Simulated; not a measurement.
Records of electronic-structure calculations.

## WS2 (2H monolayer): band gap by G0W0 on HSE06

The cell holds 3 atoms: 1 W and 2 S. Cell: a = 3.124 Å, b = 3.124 Å, c = 29.500 Å, α = 90.0°, β = 90.0°, γ = 120.0°. Vacuum lies along c.

| Quantity | Value |
| --- | --- |
| method | G0W0 on HSE06, plane waves, PAW (and 1 further level or step) |
| program | unnamed code |
| settings of one run | cutoff 420 eV, 9×9×1 k-mesh, default PAW, empty bands 224, screening cutoff 54 eV, screening contour deformation, QP bands (v2, c2) |
| cost | 2 runs, 1.9 min in all on 1 × NVIDIA H100 80GB HBM3 (shared by 6 runs) with 3 threads of AMD EPYC 7R13 (Zen 3), shared host (the runs of this entry) |
| notes | In doubt: masses and optical values from hybrid runs of this build are listed as unsure (in some of the runs), which bears on the screening that GW takes from such a start. Values taken over the cell’s volume include its vacuum. The structure was relaxed with PBEsol-D3(BJ). Limits: coarse mesh for a sheet; no spin-orbit coupling. Bands and cutoff are finite, so the gap is not at the basis limit. The miss can reach some tenths of an eV and take either sign; the mesh is an error of its own. The mesh in the plane is coarse for a sheet; gap and any exciton binding can still move on denser ones. |
| HSE06 gap | 2.56 eV, direct |
| G0W0 gap on the mesh | 3.15 eV, from k = (0.333, 0.333, 0.000) to k = (0.333, 0.333, 0.000) |
| GW settings | 9×9×1 mesh, 224 empty bands, screening to 54 eV |
| known limits | not at the basis limit; coarse mesh for a sheet; no spin-orbit coupling |

G0W0 changes the gap by +0.59 eV, from 2.56 eV to 3.15 eV on the mesh: the valence edge shifts by +0.15 eV and the conduction edge by +0.74 eV on the run's own scale; in a sheet such absolute shifts are far from their band limit. Z is 0.78 and 0.78 at the edges, as usual for well-defined quasiparticles.

[Runs of the session that timed out or met a known fault of the program may be left out.]

[Cells called generated may have been cut or substituted from an entry of the Crystallography Open Database or the Materials Project.]

[Hosts, paths, dates, database ids (printed as entryN), source tags and the programs' standing remarks are cut or masked in the printed files.]
